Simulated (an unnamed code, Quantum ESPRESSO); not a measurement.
# Nb2CS2 MXene, 1 layer: capacitance across a vacuum gap, part 2 of 5

Aim: potential against charge for Nb2CS2 MXene, 1 layer facing a metal electrode, and the capacitance that follows.

Quantum ESPRESSO 7.5; plane-wave DFT, PBEsol, GBRV ultrasoft pseudopotentials; geometry by the unnamed code with PAW datasets.

So far: The starting structure; Geometry from the unnamed code.

## (3) Ground state: charge -0.0258 e

ESM with bc3 puts vacuum below and a metal electrode at the cell's upper end, z = c/2, which holds the counter charge and sets the zero of potential. tot_charge counts missing electrons, so a negative value adds electrons. The energies and forces that the log prints for charged cells are not used here.

Level of this step: plane-wave DFT, PBEsol, GBRV ultrasoft pseudopotentials (Quantum ESPRESSO 7.5).

Input file q0.in:

```
&control
  prefix = 'q0'
  outdir = './out'
  pseudo_dir = './pseudo'
  calculation = 'scf'
  tprnfor = .true.
/
&system
  ibrav = 0
  nat = 5
  ntyp = 3
  ecutwfc = 40
  ecutrho = 200
  occupations = 'smearing'
  smearing = 'fd'
  degauss = 0.004
  assume_isolated = 'esm'
  esm_bc = 'bc3'
  tot_charge = -0.0258
/
&electrons
  conv_thr = 1e-08
  mixing_beta = 0.4
  electron_maxstep = 120
  mixing_mode = 'local-TF'
/
ATOMIC_SPECIES
  S   32.0600  s_pbesol_v1.4.uspp.F.UPF
  Nb  92.9064  nb_pbesol_v1.uspp.F.UPF
  C   12.0110  c_pbesol_v1.2.uspp.F.UPF
CELL_PARAMETERS angstrom
  3.28250599689585 0.00000000000000 0.00000000000000
  -1.64125299844793 2.84273358138657 -0.00000000000000
  0.00000000000000 -0.00000000000000 21.99167183740000
ATOMIC_POSITIONS crystal
  S   0.333333333333 0.666666666667 0.007774564919
  Nb  0.666666666667 0.333333333333 0.082157730555
  C   -0.000000000000 -0.000000000000 0.136415276399
  Nb  0.333333333333 0.666666666667 0.190672822888
  S   0.666666666667 0.333333333333 0.265055988591
K_POINTS automatic
  24 24 1 0 0 0
```

Command:

```console
$ OMP_NUM_THREADS=1 mpirun -n 4 pw.x -nk 4 -in q0.in > q0.out
```

The log of the run:

```text
Program PWSCF v.7.5 starts
[citation notice left out]

     Parallel version (MPI & OpenMP), running on       4 processor cores
     Number of MPI processes:                 4
     Threads/MPI process:                     1

     MPI processes distributed on     1 nodes
[...]
Current dimensions of program PWSCF are:
     Max number of different atomic species (ntypx) = 10
     Max number of k-points (npk) =  40000
     Max angular momentum in pseudopotentials (lmaxx) =  4
     Message from routine setup:
     using ibrav=0 with symmetry is DISCOURAGED, use correct ibrav instead

     K-points division:     npool     =       4
     Subspace diagonalization in iterative solution of the eigenvalue problem:
     a serial algorithm will be used

     G-vector sticks info
     --------------------
     sticks:   dense  smooth     PW     G-vecs:    dense   smooth      PW
     Sum         517     421    121                65971    47315    7869

     Using Slab Decomposition

     bravais-lattice index     =            0
     lattice parameter (alat)  =       6.2030  a.u.
     unit-cell volume          =    1384.8302 (a.u.)^3
     number of atoms/cell      =            5
     number of atomic types    =            3
     number of electrons       =        42.03
     number of Kohn-Sham states=           25
     kinetic-energy cutoff     =      40.0000  Ry
     charge density cutoff     =     200.0000  Ry
     scf convergence threshold =      1.0E-08
     mixing beta               =       0.4000
     number of iterations used =            8  local-TF  mixing
     Exchange-correlation= SLA  PW   PSX  PSC
                           (   1   4  10   8   0   0   0)

     Effective Screening Medium Method
     =================================
     Boundary Conditions: Vacuum-Slab-Metal
     total charge in unit cell        =  -0.0258
     grid points for fit at edges     =        4

     celldm(1)=   6.203037  celldm(2)=   0.000000  celldm(3)=   0.000000
     celldm(4)=   0.000000  celldm(5)=   0.000000  celldm(6)=   0.000000

     crystal axes: (cart. coord. in units of alat)
               a(1) = (   1.000000   0.000000   0.000000 )
               a(2) = (  -0.500000   0.866025  -0.000000 )
               a(3) = (   0.000000  -0.000000   6.699659 )

     reciprocal axes: (cart. coord. in units 2 pi/alat)
               b(1) = (  1.000000  0.577350  0.000000 )
               b(2) = ( -0.000000  1.154701  0.000000 )
               b(3) = ( -0.000000  0.000000  0.149261 )

     PseudoPot. # 1 for S  read from file:
     ./pseudo/s_pbesol_v1.4.uspp.F.UPF
     Pseudo is Ultrasoft + core correction, Zval =  6.0
     Generated by new atomic code, or converted to UPF format
     Using radial grid of  907 points,  6 beta functions with:
                l(1) =   0
                l(2) =   0
                l(3) =   1
                l(4) =   1
                l(5) =   2
                l(6) =   2
     Q(r) pseudized with  8 coefficients,  rinner =    1.300   1.300   1.300
                                                       1.300   1.300

     PseudoPot. # 2 for Nb read from file:
     ./pseudo/nb_pbesol_v1.uspp.F.UPF
     Pseudo is Ultrasoft + core correction, Zval = 13.0
     Generated by new atomic code, or converted to UPF format
     Using radial grid of  887 points,  6 beta functions with:
                l(1) =   0
                l(2) =   0
                l(3) =   1
                l(4) =   1
                l(5) =   2
                l(6) =   2
     Q(r) pseudized with  6 coefficients,  rinner =    1.000   1.000   1.000
                                                       1.000   1.000

     PseudoPot. # 3 for C  read from file:
     ./pseudo/c_pbesol_v1.2.uspp.F.UPF
     Pseudo is Ultrasoft + core correction, Zval =  4.0
     Generated by new atomic code, or converted to UPF format
     Using radial grid of  721 points,  4 beta functions with:
                l(1) =   0
                l(2) =   0
                l(3) =   1
                l(4) =   1
     Q(r) pseudized with  8 coefficients,  rinner =    1.100   1.100   1.100

     atomic species   valence    mass     pseudopotential
     S                 6.00    32.06000     S ( 1.00)
     Nb               13.00    92.90640     Nb( 1.00)
     C                 4.00    12.01100     C ( 1.00)

      6 Sym. Ops. (no inversion) found

   Cartesian axes

     site n.     atom                  positions (alat units)
         1        S      tau(   1) = (  -0.0000000   0.5773503   0.0520869  )
         2        Nb     tau(   2) = (   0.5000000   0.2886751   0.5504288  )
         3        C      tau(   3) = (   0.0000000  -0.0000000   0.9139359  )
         4        Nb     tau(   4) = (  -0.0000000   0.5773503   1.2774430  )
         5        S      tau(   5) = (   0.5000000   0.2886751   1.7757848  )

     number of k points=    61  Fermi-Dirac smearing, width (Ry)=  0.0040
                       cart. coord. in units 2pi/alat
        k(    1) = (   0.0000000   0.0000000   0.0000000), wk =   0.0034722
        k(    2) = (   0.0000000   0.0481125   0.0000000), wk =   0.0208333
        k(    3) = (   0.0000000   0.0962250   0.0000000), wk =   0.0208333
        k(    4) = (   0.0000000   0.1443376   0.0000000), wk =   0.0208333
        k(    5) = (   0.0000000   0.1924501   0.0000000), wk =   0.0208333
        k(    6) = (   0.0000000   0.2405626   0.0000000), wk =   0.0208333
        k(    7) = (   0.0000000   0.2886751   0.0000000), wk =   0.0208333
        k(    8) = (   0.0000000   0.3367877   0.0000000), wk =   0.0208333
        k(    9) = (   0.0000000   0.3849002   0.0000000), wk =   0.0208333
        k(   10) = (   0.0000000   0.4330127   0.0000000), wk =   0.0208333
[...]
k(   61) = (   0.3333333   0.5773503   0.0000000), wk =   0.0069444

     Dense  grid:    65971 G-vectors     FFT dimensions: (  27,  27, 192)

     Smooth grid:    47315 G-vectors     FFT dimensions: (  25,  25, 180)

     Initial potential from superposition of free atoms

     starting charge      41.9949, renormalised to      42.0258

     negative rho (up, down):  3.071E-03 0.000E+00
     Starting wfcs are   38 randomized atomic wfcs

     Self-consistent Calculation

     iteration #  1     ecut=    40.00 Ry     beta= 0.40
     Davidson diagonalization with overlap
     ethr =  1.00E-02,  avg # of iterations =  1.6

[...]
total energy              =    -295.73812576 Ry
     estimated scf accuracy    <       0.11650468 Ry

     iteration #  6     ecut=    40.00 Ry     beta= 0.40
[...]
negative rho (up, down):  8.500E-03 0.000E+00

[...]
total energy              =    -295.72812005 Ry
     estimated scf accuracy    <       0.13555955 Ry

     iteration #  7     ecut=    40.00 Ry     beta= 0.40
[...]
negative rho (up, down):  9.097E-03 0.000E+00

[...]
total energy              =    -295.73787294 Ry
     estimated scf accuracy    <       0.12522460 Ry

     iteration #  8     ecut=    40.00 Ry     beta= 0.40
[...]
negative rho (up, down):  1.036E-02 0.000E+00

[...]
total energy              =    -295.73798200 Ry
     estimated scf accuracy    <       0.12178374 Ry

     iteration #  9     ecut=    40.00 Ry     beta= 0.40
[...]
negative rho (up, down):  1.050E-02 0.000E+00

[...]
total energy              =    -295.74132989 Ry
     estimated scf accuracy    <       0.12509938 Ry

     iteration # 10     ecut=    40.00 Ry     beta= 0.40
[...]
negative rho (up, down):  1.150E-02 0.000E+00

[...]
total energy              =    -295.74476465 Ry
     estimated scf accuracy    <       0.13105683 Ry

     iteration # 11     ecut=    40.00 Ry     beta= 0.40
[...]
negative rho (up, down):  1.087E-02 0.000E+00

[...]
total energy              =    -295.74129310 Ry
     estimated scf accuracy    <       0.14601864 Ry

     iteration # 12     ecut=    40.00 Ry     beta= 0.40
[...]
negative rho (up, down):  1.001E-02 0.000E+00

[...]
total energy              =    -295.73160597 Ry
     estimated scf accuracy    <       0.13836885 Ry

     iteration # 13     ecut=    40.00 Ry     beta= 0.40
[...]
negative rho (up, down):  8.105E-03 0.000E+00

[...]
total energy              =    -295.66801234 Ry
     estimated scf accuracy    <       0.11607800 Ry

     iteration # 14     ecut=    40.00 Ry     beta= 0.40
[...]
negative rho (up, down):  5.779E-03 0.000E+00

[...]
total energy              =    -295.69094798 Ry
     estimated scf accuracy    <       0.00479220 Ry

[...]
iteration # 35     ecut=    40.00 Ry     beta= 0.40
[...]
negative rho (up, down):  3.092E-03 0.000E+00

[...]
total energy              =    -295.71306420 Ry
     estimated scf accuracy    <       0.00000087 Ry

     iteration # 36     ecut=    40.00 Ry     beta= 0.40
[...]
negative rho (up, down):  3.110E-03 0.000E+00

[...]
total energy              =    -295.71305913 Ry
     estimated scf accuracy    <       0.00000057 Ry

     iteration # 37     ecut=    40.00 Ry     beta= 0.40
[...]
negative rho (up, down):  3.141E-03 0.000E+00

[...]
total energy              =    -295.71306155 Ry
     estimated scf accuracy    <       0.00000047 Ry

     iteration # 38     ecut=    40.00 Ry     beta= 0.40
[...]
negative rho (up, down):  3.184E-03 0.000E+00

[...]
total energy              =    -295.71305542 Ry
     estimated scf accuracy    <       0.00000007 Ry

     iteration # 39     ecut=    40.00 Ry     beta= 0.40
[...]
negative rho (up, down):  3.189E-03 0.000E+00

[...]
total energy              =    -295.71304980 Ry
     estimated scf accuracy    <       0.00000002 Ry

     iteration # 40     ecut=    40.00 Ry     beta= 0.40
[...]
negative rho (up, down):  3.191E-03 0.000E+00

[...]
total energy              =    -295.71305046 Ry
     estimated scf accuracy    <       0.00000006 Ry

     iteration # 41     ecut=    40.00 Ry     beta= 0.40
[...]
negative rho (up, down):  3.187E-03 0.000E+00

[...]
total energy              =    -295.71304785 Ry
     estimated scf accuracy    <       0.00000001 Ry

     iteration # 42     ecut=    40.00 Ry     beta= 0.40
[...]
negative rho (up, down):  3.194E-03 0.000E+00

[...]
End of self-consistent calculation

          k = 0.0000 0.0000 0.0000 (  5951 PWs)   bands (ev):

   -59.0459 -58.9632 -35.4246 -34.9710 -34.9710 -34.9116 -34.8922 -34.8922
   -17.3235 -16.9442 -14.6828  -9.9619  -8.1277  -8.1277  -7.1590  -5.5918
    -5.5918  -5.4821  -4.3360  -4.3360  -3.7451  -3.5874  -3.5874  -2.1404
    -2.1402

          k = 0.0000 0.0481 0.0000 (  5941 PWs)   bands (ev):

   -59.0448 -58.9628 -35.4222 -34.9852 -34.9739 -34.9064 -34.8984 -34.8928
   -17.2975 -16.9273 -14.6833  -9.9243  -8.2076  -8.1114  -7.0691  -5.8696
    -5.5834  -5.3046  -4.4885  -4.4572  -3.8776  -3.4895  -3.4156  -2.1409
    -2.1038

          k = 0.0000 0.0962 0.0000 (  5933 PWs)   bands (ev):

   -59.0417 -58.9615 -35.4153 -35.0190 -34.9822 -34.9197 -34.8958 -34.8948
   -17.2211 -16.8775 -14.6849  -9.8136  -8.3756  -8.0650  -6.8778  -6.2509
    -5.5673  -5.2387  -4.8281  -4.6873  -4.0439  -3.3306  -3.2003  -2.1307
    -1.9770

          k = 0.0000 0.1443 0.0000 (  5909 PWs)   bands (ev):

   -59.0367 -58.9594 -35.4048 -35.0649 -34.9950 -34.9503 -34.8984 -34.8893
   -17.0988 -16.7973 -14.6877  -9.6371  -8.5424  -7.9965  -6.7525  -6.5936
    -5.5721  -5.5098  -5.0395  -4.8889  -4.2548  -3.2178  -3.0123  -2.0849
    -1.7481

          k = 0.0000 0.1925 0.0000 (  5911 PWs)   bands (ev):

   -59.0300 -58.9569 -35.3924 -35.1193 -35.0110 -34.9882 -34.9037 -34.8863
   -16.9384 -16.6912 -14.6904  -9.4129  -8.6598  -7.9193  -7.0905  -6.5746
    -5.9605  -5.6310  -5.1487  -4.9983  -4.5135  -3.1340  -2.8438  -2.0084
    -1.3068

          k = 0.0000 0.2406 0.0000 (  5911 PWs)   bands (ev):

   -59.0221 -58.9540 -35.3809 -35.1786 -35.0290 -35.0284 -34.9105 -34.8867
   -16.7508 -16.5651 -14.6891  -9.1926  -8.6804  -7.8513  -7.4616  -6.8146
    -6.2190  -5.7263  -5.2857  -5.0263  -4.7833  -3.0279  -2.6742  -1.9446
    -1.2947

[...]
the Fermi energy is    -3.5413 ev

!    total energy              =    -295.71304137 Ry
     estimated scf accuracy    <          4.5E-09 Ry
     smearing contrib. (-TS)   =      -0.00111059 Ry
     internal energy E=F+TS    =    -295.71193078 Ry

     The total energy is F=E-TS. E is the sum of the following terms:
     one-electron contribution =  -17475.22868538 Ry
     hartree contribution      =    8731.99571700 Ry
     xc contribution           =     -56.90119356 Ry
     ewald contribution        =    8504.42223115 Ry

     convergence has been achieved in  42 iterations

     negative rho (up, down):  3.194E-03 0.000E+00

     Forces acting on atoms (cartesian axes, Ry/au):

     atom    1 type  1   force =     0.00000000    0.00000000    0.01148680
     atom    2 type  2   force =     0.00000000   -0.00000000    0.00698114
     atom    3 type  3   force =     0.00000000   -0.00000000    0.00005433
     atom    4 type  2   force =     0.00000000    0.00000000   -0.00765745
     atom    5 type  1   force =     0.00000000   -0.00000000   -0.01070025

     Total force =     0.018810     Total SCF correction =     0.000331

[...]
=------------------------------------------------------------------------------=
   JOB DONE.
=------------------------------------------------------------------------------=
[...]
```

This step gave:

* Fermi energy: -3.541 eV
* vacuum line at the lower end of the cell, over the Fermi level: 5.642 eV
* slope of the potential above: -0.4986 eV/Å
* vacuum line at the upper end of the cell, over the Fermi level: 3.542 eV

The potential energy, planar mean oscillates, so the rows of the table below give means over windows of 2.52 Å about each position, cut where the curve ends. Its maxima inside the range that stand out by 2 % of the span (Å: eV): 0.9: -4.96, 2.6: -8.60, 3.3: -8.62, 5.2: -5.00, 7.7: 5.04. Its minima: 0.2: -12.4, 1.8: -26.2, 3.0: -9.71, 4.2: -26.1, 5.8: -12.4.

Electrostatic potential energy of an electron; zero at the Fermi level. Potential energy, planar mean against z; means over each step:

```csv
z (Å),"potential energy, planar mean (eV)"
-9.74,5.64
-7.22,5.64
-4.70,5.64
-2.18,5.45
0.34,-7.49
2.86,-15.3
5.38,-10.7
7.90,4.59
10.42,4.03
```

The run needed 42 iterations to bring the estimated error under 1e-08 Ry.

Inside the slab this potential holds the local part of the pseudopotentials, which can be repulsive at the nuclei; only its value in the vacuum has a meaning of its own.

Gauss's law asks for a slope of 180.95 q/A = -0.500 eV/Å in the gap; the run gives -0.499.

## (4) Ground state: charge -0.0129 e

The charge is stepped; where the run before has converged, its density is the start.

q1.in is the input of step 3 with these lines changed:

```diff
@@ -1,3 +1,3 @@
 &control
-  prefix = 'q0'
+  prefix = 'q1'
   outdir = './out'
@@ -18,3 +18,3 @@
   esm_bc = 'bc3'
-  tot_charge = -0.0258
+  tot_charge = -0.0129
 /
@@ -25,2 +25,3 @@
   mixing_mode = 'local-TF'
+  startingpot = 'file'
 /
```

Command:

```console
$ cp -r out/q0.save out/q1.save
$ OMP_NUM_THREADS=1 mpirun -n 4 pw.x -nk 4 -in q1.in > q1.out
```

The log of the run:

```text
[banner, memory and clock lines left out]
Program PWSCF v.7.5 starts
[...]
Message from routine setup:
[...]
number of electrons       =        42.01
     number of Kohn-Sham states=           25
     kinetic-energy cutoff     =      40.0000  Ry
     charge density cutoff     =     200.0000  Ry
[...]
number of k points=    61  Fermi-Dirac smearing, width (Ry)=  0.0040
[...]
Dense  grid:    65971 G-vectors     FFT dimensions: (  27,  27, 192)
[...]
The initial density is read from file :
[...]
negative rho (up, down):  3.193E-03 0.000E+00
     Starting wfcs are   38 randomized atomic wfcs
[...]
negative rho (up, down):  2.992E-03 0.000E+00
[...]
estimated scf accuracy    <       0.05477744 Ry
[...]
negative rho (up, down):  2.776E-03 0.000E+00
[...]
estimated scf accuracy    <       0.03326144 Ry
[...]
negative rho (up, down):  2.667E-03 0.000E+00
[...]
estimated scf accuracy    <       0.00195277 Ry
[...]
negative rho (up, down):  2.615E-03 0.000E+00
[...]
estimated scf accuracy    <       0.00861556 Ry
[...]
negative rho (up, down):  2.615E-03 0.000E+00
[...]
estimated scf accuracy    <       0.00270140 Ry
[...]
negative rho (up, down):  2.665E-03 0.000E+00
[...]
estimated scf accuracy    <       0.00123069 Ry
[...]
negative rho (up, down):  2.623E-03 0.000E+00
[...]
estimated scf accuracy    <       0.00625779 Ry
[...]
negative rho (up, down):  2.535E-03 0.000E+00
[...]
estimated scf accuracy    <       0.00542425 Ry
[...]
negative rho (up, down):  2.476E-03 0.000E+00
[...]
estimated scf accuracy    <       0.00382237 Ry
[...]
negative rho (up, down):  2.402E-03 0.000E+00
[...]
estimated scf accuracy    <       0.00273173 Ry
[...]
negative rho (up, down):  2.426E-03 0.000E+00
[...]
estimated scf accuracy    <       0.00105053 Ry
[...]
negative rho (up, down):  2.391E-03 0.000E+00
[...]
estimated scf accuracy    <       0.00007116 Ry
[...]
negative rho (up, down):  3.236E-03 0.000E+00
[...]
estimated scf accuracy    <       0.00000005 Ry
[...]
negative rho (up, down):  3.235E-03 0.000E+00
[...]
estimated scf accuracy    <       0.00000004 Ry
[...]
negative rho (up, down):  3.236E-03 0.000E+00
[...]
estimated scf accuracy    <       0.00000003 Ry
[...]
negative rho (up, down):  3.238E-03 0.000E+00
[...]
estimated scf accuracy    <       0.00000003 Ry
[...]
negative rho (up, down):  3.239E-03 0.000E+00
[...]
estimated scf accuracy    <       0.00000003 Ry
[...]
negative rho (up, down):  3.238E-03 0.000E+00
[...]
estimated scf accuracy    <       0.00000002 Ry
[...]
negative rho (up, down):  3.237E-03 0.000E+00
[...]
estimated scf accuracy    <       0.00000002 Ry
[...]
negative rho (up, down):  3.235E-03 0.000E+00
[...]
estimated scf accuracy    <       0.00000002 Ry
[...]
negative rho (up, down):  3.235E-03 0.000E+00
[...]
estimated scf accuracy    <       0.00000001 Ry
[...]
negative rho (up, down):  3.231E-03 0.000E+00
[...]
the Fermi energy is    -4.5838 ev
!    total energy              =    -295.70914928 Ry
     estimated scf accuracy    <          3.8E-09 Ry
     smearing contrib. (-TS)   =      -0.00108021 Ry
     internal energy E=F+TS    =    -295.70806907 Ry
[...]
one-electron contribution =  -17472.02622082 Ry
     hartree contribution      =    8728.78931788 Ry
     xc contribution           =     -56.89339729 Ry
     ewald contribution        =    8504.42223115 Ry
     convergence has been achieved in  47 iterations
     negative rho (up, down):  3.231E-03 0.000E+00
[...]
Total force =     0.018702     Total SCF correction =     0.000251
[...]
```

This step gave:

| Property | Result |
| --- | --- |
| Fermi energy | -4.584 eV |
| vacuum line at the lower end of the cell, over the Fermi level | 5.639 eV |
| slope of the potential above | -0.2493 eV/Å |
| vacuum line at the upper end of the cell, over the Fermi level | 4.584 eV |

The electrode's potential over the Fermi level goes from 3.542 to 4.584 eV, the far face's from 5.642 to 5.639 eV.

(Continued in part 3 of 5.)

[Logs are printed without paths, hosts, clocks, repeated set-up lines and the standing remarks that a program may print on its own settings, such as how far it seeks lower states.]

[Hosts, paths, dates, database ids (printed as entryN), source tags and the programs' standing remarks are cut or masked in the printed files.]

[Maps of the electrostatic potential energy from the unnamed code leave out the sawtooth potential of an applied field or a dipole correction, so their vacuum need not be flat; planar profiles and work functions include it.]
